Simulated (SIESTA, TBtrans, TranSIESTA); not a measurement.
# 3 Zr atoms in an Al chain (relaxed at zero bias, lead layers held): electron transport, part 2 of 6

Aim: the current through 3 Zr atoms in an Al chain (relaxed at zero bias, lead layers held) as the bias grows, with the potential solved under bias. The current runs along the third cell vector; the first and last atoms are layers of the leads.

SIESTA 5.4.2, TranSIESTA 5.4.2 and TBtrans 5.4.2; PBE, numerical atomic orbitals (DZP), PseudoDojo norm-conserving files converted to PSML; Green functions with half-infinite leads (the session's first sound run).

So far. Step 2 (Relaxation with the leads held): The path lists 5 of the run's 6 geometries; the energy of the last one is missing from the table. From the first geometry to the last the energy changes by -0.214 eV. Step 3 (The electrode): SIESTA lists orbital radii in bohr. The longest on the lead's atoms, 7.97 bohr, is 4.22 Å, so two such orbitals overlap up to 8.43 Å; the nearest atoms of layers two apart are 12.00 Å apart.

## (4) Self-consistent junction, 0 V

This step: PBE, numerical atomic orbitals (DZP), PseudoDojo norm-conserving files converted to PSML; open system by non-equilibrium Green functions (TranSIESTA 5.4.2).

System of this step: 3 Zr atoms in an Al chain as built, then relaxed. The cell holds 15 atoms: 12 Al and 3 Zr. Cell: a = 9.000 Å, b = 9.000 Å, c = 36.550 Å, α = 90.0°, β = 90.0°, γ = 90.0°. Regions: left electrode layer, 4 atoms (4 Al); scattering region, 7 atoms (4 Al and 3 Zr); right electrode layer, 4 atoms (4 Al). Vacuum lies along a and b. The structure's axis is c.

The scattering region is made self-consistent with the leads attached; the density comes from a contour in the complex plane, and the charge is free to flow in or out.

The input, DEV.fdf:

```
SystemLabel DEV
NumberOfAtoms 15
NumberOfSpecies 2
%block ChemicalSpeciesLabel
  1 13 Al
  2 40 Zr
%endblock ChemicalSpeciesLabel
LatticeConstant 1.0 Ang
%block LatticeVectors
  9.000000 0.000000 0.000000
  0.000000 9.000000 0.000000
  0.000000 0.000000 36.549600
%endblock LatticeVectors
AtomicCoordinatesFormat Ang
%block AtomicCoordinatesAndAtomicSpecies
  4.500000 4.500000 1.200000 1
  4.500000 4.500000 3.600000 1
  4.500000 4.500000 6.000000 1
  4.500000 4.500000 8.400000 1
  4.500000 4.500000 10.809739 1
  4.500000 4.500000 13.265421 1
  4.500000 4.500000 15.827312 2
  4.500000 4.500000 18.274767 2
  4.500000 4.500000 20.722246 2
  4.500000 4.500000 23.284153 1
  4.500000 4.500000 25.739851 1
  4.500000 4.500000 28.149600 1
  4.500000 4.500000 30.549600 1
  4.500000 4.500000 32.949600 1
  4.500000 4.500000 35.349600 1
%endblock AtomicCoordinatesAndAtomicSpecies
XC.Functional GGA
XC.Authors PBE
PAO.BasisSize DZP
PAO.EnergyShift 0.01 Ry
PAO.SplitNorm 0.15
Mesh.Cutoff 300 Ry
ElectronicTemperature 300 K
Spin non-polarized
MaxSCFIterations 200
SCF.MustConverge true
SCF.DM.Tolerance 0.002
SCF.H.Tolerance 0.03 eV
TS.SCF.DM.Tolerance 0.0001
TS.SCF.H.Tolerance 2.205e-04 Ry
SCF.Mixer.Method Pulay
SCF.Mixer.Weight 0.1
SCF.Mixer.History 10
WriteMullikenPop 1
%block kgrid.MonkhorstPack
  1 0 0 0.0
  0 1 0 0.0
  0 0 5 0.0
%endblock kgrid.MonkhorstPack
%block TS.Elecs
  Left
  Right
%endblock TS.Elecs
%block TS.Elec.Left
  HS ELEC.TSHS
  DM-init bulk
  chemical-potential Left
  semi-inf-direction -A3
  electrode-position 1
  bulk true
  Eta 0.0001 eV
  Out-of-core true
  tbt.Out-of-core false
%endblock TS.Elec.Left
%block TS.Elec.Right
  HS ELEC.TSHS
  DM-init bulk
  chemical-potential Right
  semi-inf-direction +A3
  electrode-position end -1
  bulk true
  Eta 0.0001 eV
  Out-of-core true
  tbt.Out-of-core false
%endblock TS.Elec.Right
%block TS.ChemPots
  Left
  Right
%endblock TS.ChemPots
%block TS.ChemPot.Left
  mu V/2
  contour.eq
    begin
      C-Left
      T-Left
    end
%endblock TS.ChemPot.Left
%block TS.Contour.C-Left
  part circle
  from -70.0 eV + V/2 to -10 kT + V/2
  points 40
  method g-legendre
%endblock TS.Contour.C-Left
%block TS.Contour.T-Left
  part tail
  from prev to inf
  points 10
  method g-fermi
%endblock TS.Contour.T-Left
%block TS.ChemPot.Right
  mu -V/2
  contour.eq
    begin
      C-Right
      T-Right
    end
%endblock TS.ChemPot.Right
%block TS.Contour.C-Right
  part circle
  from -70.0 eV - V/2 to -10 kT - V/2
  points 40
  method g-legendre
%endblock TS.Contour.C-Right
%block TS.Contour.T-Right
  part tail
  from prev to inf
  points 10
  method g-fermi
%endblock TS.Contour.T-Right
TS.Elecs.Neglect.Principal true
TS.Contours.Eq.Pole 2.5 eV
%block TS.Contours.nEq
  neq
%endblock TS.Contours.nEq
%block TS.Contour.nEq.neq
  part line
  from -|V|/2 - 5 kT to |V|/2 + 5 kT
  delta 0.02 eV
  method mid-rule
%endblock TS.Contour.nEq.neq
SaveElectrostaticPotential true
DM.UseSaveDM true
SolutionMethod transiesta
TS.Voltage 0 eV
TS.SCF.dQ.Converge false
TS.Contours.nEq.Eta 0.005 eV
```

Started as:

```
> OMP_NUM_THREADS=1 mpirun -n 4 siesta DEV.fdf > main.scf0.out
```

Output:

```text
[set-up: chosen lines alone; mixer, timer, moment and ruler lines and repeats of a warning are left out throughout]
                           *  WELCOME TO SIESTA  *
reinit: Reading from file DEV.fdf
reinit: System Label: DEV
Semicore shell(s) with  8 electrons included in the valence for Zr
# WARNING: This information might be incomplete!
siesta: System type = chain
initatomlists: Number of atoms, orbitals, and projectors:     15   213   270
redata: Spin configuration                          = none
redata: Mesh Cutoff                                 =   300.0000 Ry
redata: Max. number of SCF Iter                     =      200
Total number of electrons:    72.000000
siesta: k-grid: Number of k-points = 3
ts: Voltage                                         =    0.0000 Volts
ts: Electronic temperature                          =  300.000000 K
ts: Solution method                                 =    BTD
ts:           >> Electrodes <<
ts: >> Left
ts:   Semi-infinite direction for electrode         = negative wrt. E3
ts:   Chemical shift                                =    0.000000 eV
ts:   Electronic temperature                        =  300.000000 K
ts:   Bulk H, S in electrode region                 =    T
ts: >> Right
ts:   Semi-infinite direction for electrode         = positive wrt. E3
ts:   Chemical shift                                =    0.000000 eV
ts:   Electronic temperature                        =  300.000000 K
ts:   Bulk H, S in electrode region                 =    T
ts:            >> Residual contour <<
ts:    Number of poles                              =   16
ts:          >> Equilibrium contour <<
 Left principal cell is perfect!
 Right principal cell is perfect!
Attempting to read DM, EDM from TSDE file... Failed...
Attempting to read DM from file... Failed...
transiesta: Initialization run using siesta
InitMesh: MESH = 96 x 96 x 384 = 3538944
InitMesh: Mesh cutoff (required, used) =   300.000   305.070 Ry
[...]
iscf     Eharris(eV)        E_KS(eV)     FreeEng(eV)     dDmax    Ef(eV) dHmax(eV)
   scf:    1    -4807.767633    -4838.157978    -4838.199498  1.617684 -3.884000 18.804519
   scf:    2    -3817.114189    -4534.213146    -4534.304462  1.183209 -4.485997114.459790
   scf:    3    -4804.582211    -4845.548666    -4845.595396  1.183209 -3.884569  8.259897
   scf:    4    -4847.119606    -4846.601282    -4846.648750  0.030858 -3.932521  4.915510
   scf:    5    -4847.712712    -4847.309160    -4847.359565  0.046315 -3.934495  1.764199
   scf:    6    -4846.780819    -4847.329724    -4847.409104  0.185122 -3.945400  3.368737
   scf:    7    -4847.756080    -4847.730684    -4847.844299  0.070857 -3.928206  1.247329
   scf:    8    -4847.052164    -4847.515399    -4847.633055  0.054773 -3.919470  3.688963
   scf:    9    -4847.323026    -4847.444671    -4847.568916  0.054230 -3.920912  4.025397
   scf:   10    -4838.993479    -4845.468955    -4845.631399  0.218272 -3.982604  9.423852
   scf:   11    -4801.699081    -4827.878251    -4828.042074  0.409013 -4.043236 27.879286
   scf:   12    -4851.759223    -4841.871986    -4842.032728  0.194877 -4.001121 14.994871
   scf:   13    -4849.809710    -4847.247452    -4847.399694  0.243804 -3.971818  4.435448
   scf:   14    -4838.734921    -4843.775021    -4843.935747  0.178192 -3.998479 12.444186
   scf:   15    -4849.118717    -4847.549064    -4847.695924  0.189953 -3.982383  3.164238
   scf:   16    -4847.911370    -4847.770405    -4847.912246  0.049755 -3.981297  1.435016
   scf:   17    -4847.852494    -4847.827081    -4847.964858  0.030441 -3.983891  0.390173
   scf:   18    -4847.833803    -4847.831280    -4847.968106  0.009025 -3.984078  0.122250
   scf:   19    -4847.832487    -4847.832214    -4847.968461  0.006760 -3.984793  0.053310
   scf:   20    -4847.832275    -4847.832254    -4847.968494  0.000626 -3.986091  0.034495
   scf:   21    -4847.832318    -4847.832292    -4847.968511  0.001076 -3.986790  0.028193
SCF Convergence by DM+H criterion
max |DM_out - DM_in|         :     0.0010764205
max |H_out - H_in|      (eV) :     0.0281930092
SCF cycle converged after 21 iterations
[...]
*  WELCOME TO TRANSIESTA  *
[...]
transiesta: Initializing bulk DM in electrodes.
[...]
transiesta: Charge distribution, target =     72.00000
Total charge                  [Q]  :     71.95134
Device                        [D]  :     46.66986
Left                          [E1] :    10.71241
Left                 / device [C1] :     1.28448
Right                         [E2] :    10.71241
Right                / device [C2] :     1.28460
Other                         [O]  :      1.28759
Excess charge                [dQ]  : -4.86561E-02
ts-q:         D        E1        C1        E2        C2         dQ
ts-q:    47.714    10.712     1.277    10.712     1.269  0.971E+00
[...]
iscf     Eharris(eV)        E_KS(eV)     FreeEng(eV)     dDmax    Ef(eV) dHmax(eV)
ts-scf:    1    -5085.398465    -5092.758872    -5092.758872  0.185657 -3.986790 12.411648
[... further lines left out ...]
ts-q:    46.987    10.712     1.299    10.712     1.299  0.297E+00
ts-scf:   15    -5094.176658    -5094.241518    -5094.241518  0.004267 -3.986790  3.844223
ts-q:    46.834    10.712     1.299    10.712     1.299  0.143E+00
ts-scf:   16    -5093.596764    -5093.942998    -5093.942998  0.032972 -3.986790  2.050238
ts-q:    46.729    10.712     1.298    10.712     1.298  0.382E-01
ts-scf:   17    -5093.306995    -5093.651899    -5093.651899  0.024918 -3.986790  0.815477
ts-q:    46.734    10.712     1.298    10.712     1.298  0.429E-01
ts-scf:   18    -5093.684246    -5093.667727    -5093.667727  0.001075 -3.986790  0.867093
ts-q:    46.660    10.712     1.298    10.712     1.298 -0.309E-01
ts-scf:   19    -5093.132188    -5093.423479    -5093.423479  0.017058 -3.986790  0.003191
ts-q:    46.671    10.712     1.298    10.712     1.298 -0.200E-01
ts-scf:   20    -5093.503275    -5093.461569    -5093.461569  0.002223 -3.986790  0.125766
ts-q:    46.647    10.712     1.298    10.712     1.298 -0.436E-01
ts-scf:   21    -5093.280396    -5093.377102    -5093.377102  0.005697 -3.986790  0.152379
ts-q:    46.660    10.712     1.298    10.712     1.298 -0.312E-01
ts-scf:   22    -5093.469918    -5093.421264    -5093.421264  0.002801 -3.986790  0.006268
ts-q:    46.660    10.712     1.298    10.712     1.298 -0.308E-01
ts-scf:   23    -5093.424108    -5093.422609    -5093.422609  0.000144 -3.986790  0.001907
ts-q:    46.660    10.712     1.298    10.712     1.298 -0.308E-01
ts-scf:   24    -5093.423056    -5093.422820    -5093.422820  0.000197 -3.986790  0.001245
ts-q:    46.661    10.712     1.298    10.712     1.298 -0.304E-01
ts-scf:   25    -5093.425106    -5093.423902    -5093.423902  0.000144 -3.986790  0.002395
ts-q:    46.660    10.712     1.298    10.712     1.298 -0.307E-01
ts-scf:   26    -5093.421992    -5093.422998    -5093.422998  0.000096 -3.986790  0.000616
SCF Convergence by DM+H criterion
max |DM_out - DM_in|         :     0.0000957513
max |H_out - H_in|      (eV) :     0.0006161819
     Q(TS) - Q(dev)          :    -0.0307012568
SCF cycle converged after 26 iterations
[...]
siesta: E_KS(eV) =            -4847.6444
[...]
Max    0.164757    constrained
[...]
Max    0.144107    constrained
[...]
transiesta: Charge distribution, target =     72.00000
Total charge                  [Q]  :     71.96930
Device                        [D]  :     46.66032
Left                          [E1] :    10.71241
Left                 / device [C1] :     1.29829
Right                         [E2] :    10.71241
Right                / device [C2] :     1.29828
Other                         [O]  :      1.28759
Excess charge                [dQ]  : -3.07013E-02
[...]
siesta: Final energy (eV):
siesta:  Band Struct. =   -1197.403326
siesta:       Kinetic =    1445.684866
siesta:       Hartree =    4556.529630
siesta:         Edftu =       0.000000
siesta:       Eso     =       0.000000
siesta:    Ext. field =       0.000000
siesta:         Exch. =   -1041.562239
siesta:         Corr. =     -94.985674
siesta:     Bulk bias =       0.000000
siesta:   Exch.-corr. =   -1136.547913
siesta:  Ion-electron =  -10773.336207
siesta:       Ion-ion =    1060.025204
siesta:       Ekinion =       0.000000
siesta: D3 dispersion =       0.000000
siesta:         Total =   -4847.644420
ts:         E-dN  =       0.000000
ts:     Band Stru =   -1040.768467
ts:       Kinetic =    1290.899013
ts:      Ion-elec =  -10864.328931
ts:         Total =   -5093.422998
siesta:         Fermi =      -3.986790
siesta: Atomic forces (eV/Ang):
siesta:      1    0.000000   -0.000000    0.003968
siesta:      2   -0.000000   -0.000000    0.007266
siesta:      3    0.000000   -0.000000   -0.006702
siesta:      4   -0.000000    0.000000   -0.164757
siesta:      5    0.000000   -0.000000   -0.025256
siesta:      6   -0.000000    0.000000   -0.006813
siesta:      7   -0.000000   -0.000000   -0.143984
siesta:      8    0.000000   -0.000000   -0.000090
siesta:      9   -0.000000   -0.000000    0.144107
siesta:     10    0.000000   -0.000000    0.006811
siesta:     11    0.000000    0.000000    0.025232
siesta:     12    0.000000   -0.000000    0.164730
siesta:     13    0.000000   -0.000000    0.006694
siesta:     14    0.000000   -0.000000   -0.007271
siesta:     15   -0.000000    0.000000   -0.003972
siesta: ----------------------------------------
siesta:    Tot    0.000000   -0.000000   -0.000037
[...]
WARNING: BASIS_ENTHALPY and BASIS_HARRIS_ENTHALPY files are deprecated. They will be removed in future releases.
[...]
Mulliken Atomic Populations:
Atom #   charge [q] valence [e]  Species
     1     0.000000    3.000000  Al
     2     0.000005    2.999995  Al
     3     0.000614    2.999386  Al
     4    -0.005965    3.005965  Al
     5     0.026522    2.973478  Al
     6    -0.109462    3.109462  Al
     7     0.233000   11.767000  Zr
     8    -0.258733   12.258733  Zr
     9     0.233018   11.766982  Zr
    10    -0.109474    3.109474  Al
    11     0.026520    2.973480  Al
    12    -0.005963    3.005963  Al
    13     0.000614    2.999386  Al
    14     0.000005    2.999995  Al
    15    -0.000000    3.000000  Al
--------------------
 Total     0.030701
[...]
dhscf: Vacuum level (max, mean) =   -0.092126   -0.441419 eV
[...]
Job completed
Job completed
```

Wall time 48 s (4 MPI ranks of Arm Neoverse V2, shared host); peak memory 1.3 GiB.

This step gave:

- orbitals: 213
- excess charge of the open region: -0.0307 e

The open region is not held to a fixed charge; it ends 0.031 electron under neutrality, which can shift levels.

(Part 2 of 6 ends here.)

[Logs are printed without paths, hosts, clocks, repeated set-up lines and the standing remarks that a program may print on its own settings, such as how far it seeks lower states.]

[Hosts, paths, dates, database ids (printed as entryN), source tags and the programs' standing remarks are cut or masked in the printed files.]

[The hand estimate by Mott's formula is printed only where it lies within 25 % of the full integral.]
